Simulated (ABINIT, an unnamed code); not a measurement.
Entries from a set of simulations; values are calculated unless marked as measured.

```json
{"subject": "SnSe2 (Fm-3m): zone-centre phonons", "lattice_ang": [[0.0, 3.3704, 3.3704], [3.3704, 0.0, 3.3704], [3.3704, 3.3704, 0.0]], "atoms": [["Sn", 1.0, 0.0, 0.0], ["Se", 0.25, 0.25, 0.25], ["Se", 0.75, 0.75, 0.75]], "method": "DFT LDA, scalar-relativistic, plane waves, PseudoDojo norm-conserving pseudopotentials", "program": "ABINIT 10.8.3", "settings_of_one_run": "cutoff 39 Ha, 10×10×10 k-mesh, nonlocal form spherical harmonics, fermi-dirac occupations, smearing width 0.01 Ha, q point (0, 0, 0), tolvrs 1.00e-10", "notes": "The structure was built from a prototype and need not be the compound’s stable phase. These are harmonic frequencies: anharmonic shifts and widths and the lattice’s thermal expansion are left out. In a metal the frequencies hang on the k mesh and the smearing, most of all near Kohn anomalies.", "results": {"space_group_after_relaxation": "Fm-3m", "volume_per_atom": "25.5 Å³", "highest_optical_zone_centre_mode_no_lo_to_term": "105.3 cm⁻¹", "lowest_optical_zone_centre_mode": "91.2 cm⁻¹", "imaginary_optical_modes_at_the_zone_centre_no_q_mesh_in_this_session": "none"}}
```

Measured cost of this study's runs, whether or not they are used above (LDA, SnSe2, 3 atoms), on shared hosts:

| program | run | k-mesh | cutoff | hardware | wall time |
| --- | --- | --- | --- | --- | --- |
| unnamed code | SCF | 6×6×6 | 1061.2 eV | 4 threads of Intel Xeon Platinum 8488C (Sapphire Rapids) | 0.74 s |
| unnamed code | cell relaxation | 6×6×6 | 1061.2 eV | 4 threads of Intel Xeon Platinum 8488C (Sapphire Rapids) | 5.8 s |
| unnamed code | cell relaxation | 12×12×12 | 1061.2 eV | 4 threads of Intel Xeon Platinum 8488C (Sapphire Rapids) | 17 s |

Each time is that of one step. Some steps read the files of earlier runs, which need not all be listed here.

[Host names and launcher messages were left out of these logs when they were recorded.]

[Logs are printed without paths, hosts, clocks, repeated set-up lines and the standing remarks that a program may print on its own settings, such as how far it seeks lower states.]

[Hosts, paths, dates, database ids (printed as entryN), source tags and the programs' standing remarks are cut or masked in the printed files.]
